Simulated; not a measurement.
# CsRb3 (Rb on 75 % of the Cs sites, one arrangement): spectral function in the small cell's zone, part 2 of 2

Aim: the bands of CsRb3 (Rb on 75 % of the Cs sites, one arrangement) unfolded onto the small cell's zone, to see what the second element does to them.

DFT, r2SCAN, plane-wave PAW, default files, scalar-relativistic.

So far: The structure; Relaxation.

The structure was built from a prototype and need not be the compound's stable phase.

### 3. Unfolding onto the small cell

The supercell folds the bands of 8 small cells together. Projecting each state on the small cell's wave vectors undoes that and gives the initial-state part of what angle-resolved photoemission maps, without matrix elements.

input.yaml

```yaml
crystal:
  lattice:
    - [-2.4227025757, 7.268107727, 8.7655184463]
    - [7.268107727, -2.4227025757, 8.7655184463]
    - [7.268107727, 7.268107727, -8.7655184463]
  atoms:
    - { symbol: Rb, position: [0.4036399521, 0.3249077065, 0.7210506597] }
    - { symbol: Rb, position: [0.8504877673, 0.9389525014, 0.7777431132] }
    - { symbol: Rb, position: [0.6090861302, 0.6274973504, 0.2273103935] }
    - { symbol: Rb, position: [0.7544806378, 0.2625280081, 0.0421240938] }
    - { symbol: Rb, position: [0.5364110101, -0.0428923236, 0.485180338] }
    - { symbol: Cs, position: [0.2391515263, 0.7340274516, -0.0295375972] }
    - { symbol: Cs, position: [-0.0125888693, 0.5323728962, 0.5099695816] }
    - { symbol: Rb, position: [0.1493309314, 0.1080330015, 0.2778626389] }
    - { symbol: Cs, position: [0.1575779059, 0.3281075169, 0.0031178813] }
    - { symbol: Rb, position: [0.5873987595, 0.925901423, 0.011332665] }
    - { symbol: Rb, position: [0.3518046092, 0.6272703352, 0.4639757268] }
    - { symbol: Rb, position: [0.5239720562, 0.2537602472, 0.2956859799] }
    - { symbol: Rb, position: [0.2632108759, -0.0307544241, 0.7143473341] }
    - { symbol: Rb, position: [-0.0351804423, 0.7612263588, 0.2201401609] }
    - { symbol: Cs, position: [0.7292324793, 0.5306642829, 0.7689090201] }
    - { symbol: Rb, position: [0.8919846704, 0.118397668, 0.5107880104] }
kpoints:
  mp_grid: { grid: [4, 4, 4] }
scf:
  occupations: { method: fermi_dirac, width: 0.05 }
  n_extra_bands: 77
hamiltonian:
  xc: r2scan
  pseudopotentials: { kind: paw }
output:
  forces: true
  stress: true
  efg: { contact_densities: true }
  dos:
    projected: true
    de: 0.05
    e_range: [-30, 12]
    method: { smearing: { sigma: 0.1, scheme: gaussian } }
  eigenstates:
    kpoints:
      - [0.0, 0.0, 0.0]
      - [0.04166667, 0.04166667, 0.125]
      - [0.08333333, 0.08333333, 0.25]
      - [0.125, 0.125, 0.375]
      - [0.16666667, 0.16666667, 0.5]
      - [0.20833333, 0.20833333, -0.375]
      # [... 32 more points ...]
      - [0.29796075, 0.10611775, 0.10611775]
      - [0.269098, 0.192706, 0.192706]
    e_range: [-9.0, 4.0]
    unfold: { supercell_matrix: [[2, 0, 1], [0, 2, 1], [1, 1, 3]] }
```

Started as:

```sh
> dft run input.yaml --threads 4 --pin off --max-ram 12288MiB --backend cpu --events-out ev --progress --plain --runs-dir out
```

Numbers of over 12 decimals in the logs are rounded to 6 here.

What it wrote:

```text
[...]
Rb, Cs: output.efg is read without spin–orbit coupling, which moves field gradients at and beside such atoms by some per cent and up to a factor of two; PAW files take it under magnetization.noncollinear and magnetization.spin_orbit
[...]
Crystal: 16 atoms, lattice volume = 1646.371 Å³
Basis set: ecut = 500 eV, 41745 PW (Γ), exchange–correlation on 360×360×400 points (64 copies of the dense FFT grid, shifted against one another)
Bands: 149, of which v1, the nominal top of the filled ones, is band 72 counted from 1 (71 counted from 0)
Symmetry: 1 space group operations
[...]
k-points: 36 of 64 (time reversal used)
[...]
SCF iter   1: F=—  HF=-62078.794667 eV  |F-HF|=—  |Δ(HF+E_count)|=         —  Δρ=2.37e-3  dr2=1.23e-1  dr2_τ=8.06e-3  ethr=1.77e-3  ⟨swp⟩=11.7  Hψ=34984  notcnv=0  defer=1716
[...]
SCF iter  10: F=-62078.888126 eV  HF=-62078.888126 eV  |F-HF|=3.26e-9  |Δ(HF+E_count)|=   2.31e-8  Δρ=4.85e-7  dr2=2.01e-8  dr2_τ=1.84e-10  ethr=6.94e-11  ⟨swp⟩=29.4  Hψ=40480  notcnv=0
SCF 1 converged in 10 iterations: F = -62078.888126 eV  dr2 = 2.01e-8
[...]
NSCF: frozen V_eff on 40 k-points
SCF converged after 10 iterations
Free energy (F): -62078.888126 eV
[...]
Internal energy: -62078.776678 eV  (E = F + TS)
E sigma→0 (E₀):  -62078.832402 eV
Entropy (-TS):   -0.111448 eV (-6.965 meV/atom)
Fermi energy:    1.879229 eV
[...]
--- Forces (eV/Å), atoms counted from 1 ---
  atom   1  Rb    -0.00624016    -0.00317431     0.00565388
  atom   2  Rb     0.00852417     0.01059740    -0.00340353
  atom   3  Rb    -0.00240679    -0.02145924    -0.00169387
  atom   4  Rb     0.00270261     0.01792251     0.00535336
  atom   5  Rb    -0.01369997     0.02196391    -0.00333071
  atom   6  Cs    -0.01440231    -0.00864979    -0.01058252
  atom   7  Cs     0.00764496    -0.01169225    -0.00721779
  atom   8  Rb    -0.00483894     0.01686556     0.00511478
  atom   9  Cs    -0.00513658    -0.00028993     0.00767426
  atom  10  Rb     0.01415330    -0.01524180    -0.00707964
  atom  11  Rb    -0.00185074    -0.01634850    -0.00357370
  atom  12  Rb     0.00571608     0.00908400     0.00047117
  atom  13  Rb    -0.00700127     0.00405870    -0.00204492
  atom  14  Rb    -0.00507044    -0.01298830     0.00250885
  atom  15  Cs     0.01301801     0.00281715     0.00288136
  atom  16  Rb     0.00887988     0.00653570     0.00927661
  max |Σ_I F_I| component: 8.18e-6 eV/Å
--- Stress (GPa, compression-positive) ---
        0.073394       0.007198      -0.006605
        0.007198       0.005160       0.011596
       -0.006605       0.011596       0.036943
  P = ⅓ Tr σ = 0.0385 GPa (0.385 kbar)
--- PAW observables at the nuclei: V_zz in 10²¹ V/m², potentials from the cell's mean, atoms counted from 1 ---
  atom   1  Rb V_zz =    -0.662494   η = 0.4112   by run symmetry: allowed
            electrostatic potential = -5298.029430 V   contact ρ = 361696.423441 e/Å³
  atom   2  Rb V_zz =    -0.631925   η = 0.1851   by run symmetry: allowed
            electrostatic potential = -5298.025227 V   contact ρ = 361697.312440 e/Å³
  atom   3  Rb V_zz =    -1.125616   η = 0.0962   by run symmetry: allowed
            electrostatic potential = -5297.972735 V   contact ρ = 361697.628823 e/Å³
  atom   4  Rb V_zz =    -0.840390   η = 0.7827   by run symmetry: allowed
            electrostatic potential = -5298.002353 V   contact ρ = 361697.192610 e/Å³
  atom   5  Rb V_zz =    +0.472043   η = 0.9369   by run symmetry: allowed
            electrostatic potential = -5298.032625 V   contact ρ = 361697.312001 e/Å³
  atom   6  Cs V_zz =    -1.014089   η = 0.4241   by run symmetry: allowed
            electrostatic potential = -9365.663474 V   contact ρ = 1899511.521905 e/Å³
  atom   7  Cs V_zz =    +1.266505   η = 0.3457   by run symmetry: allowed
            electrostatic potential = -9365.674733 V   contact ρ = 1899509.909331 e/Å³
  atom   8  Rb V_zz =    -0.251764   η = 0.9827   by run symmetry: allowed
            electrostatic potential = -5298.018946 V   contact ρ = 361696.353725 e/Å³
  atom   9  Cs V_zz =    +0.712408   η = 0.8944   by run symmetry: allowed
            electrostatic potential = -9365.680523 V   contact ρ = 1899510.457906 e/Å³
  atom  10  Rb V_zz =    +0.666906   η = 0.8471   by run symmetry: allowed
            electrostatic potential = -5298.043149 V   contact ρ = 361697.351625 e/Å³
  atom  11  Rb V_zz =    -0.799663   η = 0.4556   by run symmetry: allowed
            electrostatic potential = -5297.989280 V   contact ρ = 361697.137877 e/Å³
  atom  12  Rb V_zz =    -0.723319   η = 0.5816   by run symmetry: allowed
            electrostatic potential = -5298.008230 V   contact ρ = 361697.200818 e/Å³
  atom  13  Rb V_zz =    +0.508781   η = 0.8937   by run symmetry: allowed
            electrostatic potential = -5298.019248 V   contact ρ = 361697.468372 e/Å³
  atom  14  Rb V_zz =    +0.305432   η = 0.9864   by run symmetry: allowed
            electrostatic potential = -5298.029027 V   contact ρ = 361696.586504 e/Å³
  atom  15  Cs V_zz =    +0.789897   η = 0.2454   by run symmetry: allowed
            electrostatic potential = -9365.679639 V   contact ρ = 1899509.946856 e/Å³
  atom  16  Rb V_zz =    +0.433398   η = 0.6465   by run symmetry: allowed
            electrostatic potential = -5297.998986 V   contact ρ = 361696.869524 e/Å³
--- Band table (eV; the first three rows and the last of 36) ---
  k-point 0: bands = [... 68 lower, 1.4560, 1.4901, 1.5291, 1.9176, 1.9413, 1.9588, 1.9859, 2.0910, ... 73 higher]
  k-point 1: bands = [... 68 lower, 1.6012, 1.6147, 1.6680, 1.7045, 1.7196, 1.9792, 1.9957, 2.2832, ... 73 higher]
  k-point 2: bands = [... 68 lower, 1.4967, 1.5043, 1.8306, 1.8534, 1.9293, 1.9839, 2.0422, 2.0680, ... 73 higher]
  k-point 35: bands = [... 68 lower, 1.1652, 1.2270, 1.2870, 1.3141, 2.0826, 2.1323, 2.5078, 2.5123, ... 73 higher]
```

It took 34 min on 4 threads of Arm Neoverse V1, shared host; peak memory 11 GiB; 2.2 h of CPU time.

The column dr2 measures how far the density is from self-consistency, as an energy; F and HF (Harris–Foulkes) agree once it is small.

This step gave:

* pressure: 0.03850 GPa
* zero of energy: Fermi level
* share of occupied states in no projected shell: 0.0086 of the occupied states in the window
* DOS at the Fermi level: 13.34 states/eV/cell

A(k,E), total over k along the path and E. Zero: Fermi level.

Ten even steps from '0' (0.00 eV⁻¹) to '9' (4.01 eV⁻¹), each cell a mean:
```
334333444445654444443333344444
655544554346543333345555555443
334566679996443322343334445533
111235566665322234311113444433
011245656555554344311121111222
334432233334544453233310000023
332101210001235521223310000136
000012100000001121000121001441
000120000000000002100003344200
122100000000000000121122210000
110000000000000000001110000000
000000000000000000000000000000
000000000000000000000000000000
000000000000000000000000000000
000000000000000000000000000000
000000000000000000000000000000
000000000000000000000000000000
000000000000000000000000000000
000000000000000000000000000000
000000000000000000000000000000
000000000000000000000000000000
000000000000000000000000000000
```
Columns: k along the path (Å⁻¹) from 0 to 3.37 (not evenly spaced); rows upwards: E (eV) from -8.7 to 3.7.

Peaks of A(k,E) at the labelled points: for each region the eleven nearest the zero at most, each over 6 % of that point's highest, and the highest may be left out; weight and spread sum the levels within three half widths or 0.3 eV, so near peaks share levels. Peaks of the spectral function:

```csv
point,weight on,E (eV),A (1/eV),weight near the peak,rms spread of levels (eV)
Γ,total,-1.96,1.534,0.941,0
Γ,total,0.24,1.89,1.918,0.195
Γ,total,0.44,1.957,1.968,0.215
Γ,total,2.74,2.752,2.986,0.281
X,total,0.94,3.27,2.458,0.198
X,total,1.58,2.354,2.328,0.299
X,total,2.34,5.337,4.257,0.204
X,total,3.52,1.827,1.925,0.264
P,total,0.94,3.312,2.156,0.128
P,total,1.8,2.99,4.177,0.308
P,total,2.32,4.728,4.106,0.229
P,total,3.46,2.141,2.01,0.246
N,total,0.12,2.692,2.724,0.304
N,total,0.72,2.174,2.797,0.382
N,total,1.1,1.9,2.036,0.27
N,total,2.06,1.435,1.336,0.309
N,total,3.16,1.946,1.937,0.27
M,total,-1.32,2.948,1.856,0.058
M,total,2,2.618,2.074,0.181
M,total,2.84,2.538,2.099,0.249
S,total,0.22,3.952,2.829,0.108
S,total,1.48,1.8,1.651,0.277
S,total,2.04,1.454,1.668,0.349
S,total,3.24,2.212,2.259,0.287
```

The DOS has structure finer than the step of the table below, so its rows give means over 1 eV, whole bins alone (the curve runs from -30.0 to 4.72 eV). Peaks (eV: height): total -24.9: 39.7, -13.8: 330, -11.3: 116, 3.3: 43.1; Cs 5p -11.3: 116; Rb 5s -0.4: 9.50; Rb 5p* 2.3: 26.5, 3.3: 31.6; Cs 6s 0.2: 3.41.

* holds the states left over by the projection beside any projected weight of its own, shared among the starred shells. Table of DOS by E, zero at the Fermi level; means over each step; 7 of 8 lines; values in states/eV/cell:

```csv
E (eV),total,Cs 5p,Rb 5s,Rb 5p*,Cs 6s,Cs 6p*,Rb 4p
-26,0,0,0,0,0,0,0
-25,8.00,0,0.0298,0,0.00627,0,0
-24,7.0e-4,0,0,0,0,0,0
-23,0,0,0,0,0,0,0
-22,0,0,0,0,0,0,0
-21,0,0,0,0,0,0,0
-20,0,0,0,0,0,0,0
-19,0,0,0,0,0,0,0
-18,0,0,0,0,0,0,0
-17,0,0,0,0,0,0,0
-16,0,0,0,0,0,0,0
-15,0,0,0,0,0,0,0
-14,71.8,0.00347,0.140,0,0.0474,0,71.6
-13,0.213,0,2.6e-4,0,9.8e-5,0,0.213
-12,0.368,0.366,0.00129,8.7e-5,3.3e-4,0,0
-11,23.6,23.5,0.0705,0.00482,0.0166,2.1e-4,0
-10,0,0,0,0,0,0,0
-9,0,0,0,0,0,0,0
-8,0,0,0,0,0,0,0
-7,0,0,0,0,0,0,0
-6,0,0,0,0,0,0,0
-5,0,0,0,0,0,0,0
-4,0,0,0,0,0,0,0
-3,0,0,0,0,0,0,0
-2,1.58,0,1.27,0.0102,0.300,0.00522,0
-1,7.96,0,5.92,0.241,1.71,0.0904,0
0,15.3,0,8.18,3.12,2.92,1.05,0
1,23.8,0,4.26,13.5,1.45,4.51,0
2,30.2,0,1.62,20.9,0.689,6.96,0
3,35.8,0,0.700,26.1,0.296,8.70,0
4,33.8,0,0.302,25.0,0.128,8.33,0
```

Simulated valence spectra by photon energy, shown to 13 eV, since a deeper line would dwarf them at some energies; the 100 % can be that line's tail at the edge; this run's widths, added to any smearing of the DOS itself: Gaussian 0.1 eV, Lorentzian 0.1 eV plus 0.05 an eV of depth. The intensity by binding energy, zero at the Fermi level; values in % of the maximum within 13 eV:

```csv
binding energy (eV),21.2 eV,150 eV,1486.7 eV,2150 eV,8047.8 eV
-1,0.129,0.439,0.346,0.324,0.271
0,2.93,3.93,2.26,2.28,2.89
1,3.01,5.24,2.93,2.98,3.88
2,0.531,1.26,0.849,0.823,0.856
3,0.201,0.747,0.617,0.575,0.454
4,0.231,0.872,0.736,0.684,0.527
5,0.301,1.08,0.923,0.858,0.659
6,0.422,1.40,1.21,1.12,0.867
7,0.645,1.91,1.66,1.55,1.21
8,1.11,2.80,2.46,2.31,1.84
9,2.37,4.63,4.15,3.94,3.28
10,7.96,10.2,9.54,9.23,8.25
11,85.3,63.3,62.9,62.8,62.3
12,-,36.3,33.1,31.7,27.0
```

Maxima picked by a test of local sharpness, so broad peaks and shoulders can be missing; peaks within 0.45 eV of a curve's cut are left out. Valence peaks, by row:

```csv
photon energy (eV),binding energy (eV),height (% of the maximum within 13 eV),main shell,its share (%)
21.2,0.2,5.035,Rb 5s,57.47
150,24.85,25.73,Cs 5s,97.84
150,13.8,366.3,Rb 4p,99.49
150,11.3,100,Cs 5p,90.41
150,0.35,7.301,Rb 5s,73.58
1487,24.85,18.06,Cs 5s,97.46
1487,13.8,295.3,Rb 4p,99.38
1487,11.3,100,Cs 5p,92.29
1487,0.35,4.055,Rb 5s,67.93
2150,24.85,18.92,Cs 5s,97.81
2150,13.8,262.9,Rb 4p,99.3
2150,11.3,100,Cs 5p,93.14
2150,0.35,4.121,Rb 5s,68.56
8048,24.85,30.23,Cs 5s,99.08
8048,13.8,158.1,Rb 4p,98.76
8048,11.3,100,Cs 5p,95.82
8048,0.35,5.43,Rb 5s,69.71
```

Recipe: projected DOS times atomic cross section and asymmetry factor (linear light, 54.7° from the polarisation), occupied states only, Fermi edge at 20 K, a Lorentzian width of 0.1 eV growing by 0.05 eV per eV of binding energy, and a resolution of 0.1 eV. Curves are cut 10 eV under the photon energy, above any shell that the free atom's threshold puts out of reach, or at the lower edge of the window: 11.2 eV at 21.2 eV, 30 eV at 150 eV, 30 eV at 1486.7 eV, 30 eV at 2150 eV and 30 eV at 8047.8 eV. A star in tables and legends marks shells that hold the states left over by the projection (0.9 % of the filled ones), a stand-in for orbitals that the files don't project on. Matrix elements of the solid and inelastic losses aren't modelled, nor non-dipole terms, which matter above 3 keV.

Share of each shell in the spectrum's area (%), by photon energy:

```csv
shell,21.2 eV,150 eV,1486.7 eV,2150 eV,8047.8 eV
Rb 5s,4.0,1.2,0.8,0.8,1.4
Rb 4p,0.0,74.6,72.6,69.8,53.7
Cs 5s,0.0,8.2,6.9,7.8,16.3
Cs 5p,94.3,15.8,19.5,21.2,28.1
```

The largest force component on a free atom is 0.022 eV/Å, so the atoms are at rest for these settings too. At the Fermi level the DOS is 13.34 states/eV a cell.

### 4. With spin–orbit coupling

This step: DFT, r2SCAN, plane-wave PAW, default files, with spin-orbit coupling.

Spin–orbit coupling splits and shifts levels of heavy atoms, so the bands are solved again with spinors.

Edit input.yaml of step 3 so:

```diff
@@ -26,6 +26,6 @@
   occupations: { method: fermi_dirac, width: 0.05 }
-  n_extra_bands: 77
+  n_extra_bands: 154
 hamiltonian:
   xc: r2scan
-  pseudopotentials: { kind: paw }
+  pseudopotentials: { kind: paw_fr }
 output:
@@ -33,8 +33,2 @@
   stress: true
-  efg: { contact_densities: true }
-  dos:
-    projected: true
-    de: 0.05
-    e_range: [-30, 12]
-    method: { smearing: { sigma: 0.1, scheme: gaussian } }
   eigenstates:
@@ -52 +46,4 @@
     unfold: { supercell_matrix: [[2, 0, 1], [0, 2, 1], [1, 1, 3]] }
+magnetization:
+  noncollinear: true
+  spin_orbit: true
```

What it wrote:

```text
scf.n_extra_bands = 154 over 144 filled bands (N_el = 144.0): the run solves 298 bands
Engine: dft, aarch64-unknown-linux-gnu
Pseudopotentials: kind: paw_fr
Pseudopotential: Rb, paw_fr, valence charge 9, recommended cutoff 500 eV (meta_gga), Rb.paw#standard-fr
Pseudopotential: Cs, paw_fr, valence charge 9, recommended cutoff 500 eV (meta_gga), Cs.paw#standard-fr
Functional definition: r2SCAN
  parameter k0 = 0.174
  parameter k1 = 0.065
  parameter a1 = 4.9479
  exchange = r2scan_x(k0 = k0, k1 = k1, a1 = a1)
  correlation = r2scan_c
non-collinear run that drives no moment, with spin-orbit: no starting moment large enough to seed its density (crystal.atoms[].spin), no starting occupations that ask for one, no magnetisation constraint and no magnetic field, so the semilocal B_xc is pinned to zero
Error: memory limit exceeded: the `cold-start seed` phase needs 15.10 GiB against the run's memory maximum of 12.00 GiB; largest carriers: wavefunctions 13.36 GiB, ion tables 1.09 GiB, unmodelled-tail allowance 0.36 GiB, plane-wave basis 0.12 GiB, trial-orbital tables 0.10 GiB; this run sums exchange and correlation above basis.xc_grid: 1 (its plan line states the level, which a resume's fixed deck keeps): xc box scr [...]
with nothing else changed it takes a maximum of at least 15.10 GiB, with nothing to spare, and 16.61 GiB leaves up to a tenth: --max-ram 16.61GiB where that set the maximum, else more of the term that did, and with no share typed, where 16.61 GiB is over 0.88 of the host's memory or its container's limit, a share of 0.88 or more that holds the maximum too (--max-ram-frac F), where one does; The budget is ten eleventh [...]
```

The job ended after 0.78 s (4 threads; peak memory 0.46 GiB).

The run ended with an error.

The program's message: “Error: memory limit exceeded: the `cold-start seed` phase needs 15.10 GiB against the run's memory maximum of 12.00 GiB; largest carriers: wavefunctions 13.36 GiB, ion tables 1.09 GiB, unmodelled-tail …”

### 5. Outcome

```yaml
least_gap_of_the_main_run_on_its_meshes_and_path: under 0.05 eV or none
weight_of_the_stored_levels_near_the_edges_6_ev_each_way_at_most_held_by_levels_of_under_half_a_state: 71 %, in 37.0 levels a point
strongest_listed_peak_within_13_ev_of_the_zero_at_1486p7_ev: 11.3 eV binding, mostly Cs 5p
strongest_listed_peak_within_13_ev_of_the_zero_at_21p2_ev: 0.2 eV binding, mostly Rb 5s
```

**Reading.** In CsRb3 (Rb on 75 % of the Cs sites, one arrangement), 12 % of the unfolded weight of the stored levels near the edges (6 eV each way at most) lies in levels of weight 0.8 or more, which follow one band of the small cell, and 71 % in levels under 0.5 (counting the strongest levels, 40 or so a point); close or degenerate levels can share a band's weight without a visible splitting, and the cell has no clear gap on its mesh. At 1486.7 eV the valence spectrum has its highest listed peak within 13 eV at 11.3 eV (Cs 5p), and the deeper Rb 4p line at 13.8 eV is higher still (without the spin–orbit splitting that a measurement shows). The shell named is the one with most of the intensity, cross sections included, not always the one with most states there. In the main run, from 1486.7 eV towards hard X-rays the Cs 5s share grows by 9 points, as its cross section falls more slowly with photon energy than those of the shells it gains on. Spin–orbit coupling is left out, which matters for the heavy atoms here. Point labels of the unfolded spectra are those of the small cell's ideal zone; band tables of other cells use their own zones, and a strained cell shifts the points a little. One cell of 16 atoms and one direction of each star were sampled; over many such cells the split levels would merge into broadened bands.

[Logs are printed without paths, hosts, clocks, repeated set-up lines and the standing remarks that a program may print on its own settings, such as how far it seeks lower states.]

[Hosts, paths, dates, database ids (printed as entryN), source tags and the programs' standing remarks are cut or masked in the printed files.]

[Maps of the electrostatic potential energy from the program leave out the sawtooth potential of an applied field or a dipole correction, so their vacuum need not be flat; work functions include it.]
